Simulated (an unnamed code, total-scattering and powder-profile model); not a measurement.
**A powder scan of Zn3InN**

Simulated profile: kinematic lines, pseudo-Voigt shape with a Gaussian part from the instrument and a Lorentzian part 0.9λ/(D cos θ) + 4ε tan θ from the sample; no absorption or asymmetry.

Set-up: Cu Kα1+Kα2 X-rays, λ = 1.5406 Å (Kα1); 5° to 150° in steps of 0.02°; instrument width H² = U tan²θ + V tan θ + W with U = 0.00834, V = -0.00273, W = 0.00336 deg²; strongest peak 30000 counts, Poisson noise, background 0.5 % of it at low angle. The phase is pure Zn3InN. A made-up structure: cell and coordinates come from a PBEsol relaxation of a made-up starting structure. Peaks picked from the smoothed scan:

```
 2θ (°)  height  FWHM (°)
 21.047     3.2     0.383
 29.927     9.9     0.418
 36.874   100.0     0.451
 42.832    53.2     0.473
 48.192     1.5     0.466
 53.146     2.8     0.536
 62.195    26.1     0.586
 70.505     1.0     0.573
 74.525    22.3     0.668
 78.453     6.9     0.680
 86.159     0.9     0.785
 93.876     2.7     0.879
105.446     7.1     0.967
109.443     7.3     1.104
126.816     5.8     1.460
142.992     6.2     2.185
```

Picked widths are read at half the prominence, so those of peaks with close neighbours or at the end of the range are artefacts. Each line has a Kα2 partner, which isn't picked apart here.

**Task.** Index the well-separated peaks and refine the cell.

On cubic axes (1/d² = (h² + k² + l²)/a²) the peaks free of neighbours at other d are 21.047° = 100, 29.927° = 110, 36.874° = 111, 42.832° = 200, 53.146° = 211, 62.195° = 220, 74.525° = 311, 78.453° = 222, 93.876° = 400, 105.446° = 331, 109.443° = 420, 126.816° = 422, 142.992° = 511+333. Least squares on the picked positions gives a = 4.2201 Å, r.m.s. 0.0315° in 2θ. The other picked peaks are weak, overlap or lie at the end of the range, and are left out of the fit. Where Kα1 and Kα2 aren't resolved the maximum lies above the Kα1 position, which biases the cell low.

The simulation used a = 4.2216 Å in Pm-3m, with crystallites of 25 nm and microstrain 0.001; 24 lines above 0.2 % of the strongest lie in the range and 16 maxima were picked. The fitted edges miss the true ones by up to 0.0015 Å.

In the true structure no condition holds for general hkl: the lattice is primitive. The space group sets no further condition on zones or rows. Absences alone leave P23, Pm-3, P432, P-43m and Pm-3m; intensities must choose among them.

Cost of the run (unnamed code, cell relaxation, PBEsol, Zn3InN, 5 atoms, k-mesh 6×6×6, cutoff 420 eV): 3.4 s of wall time on 4 threads of AMD EPYC 9R14 (Zen 4), shared host.

[Logs are printed without paths, hosts, clocks, repeated set-up lines and the standing remarks that a program may print on its own settings, such as how far it seeks lower states.]

[A formula made up here can match a known compound.]
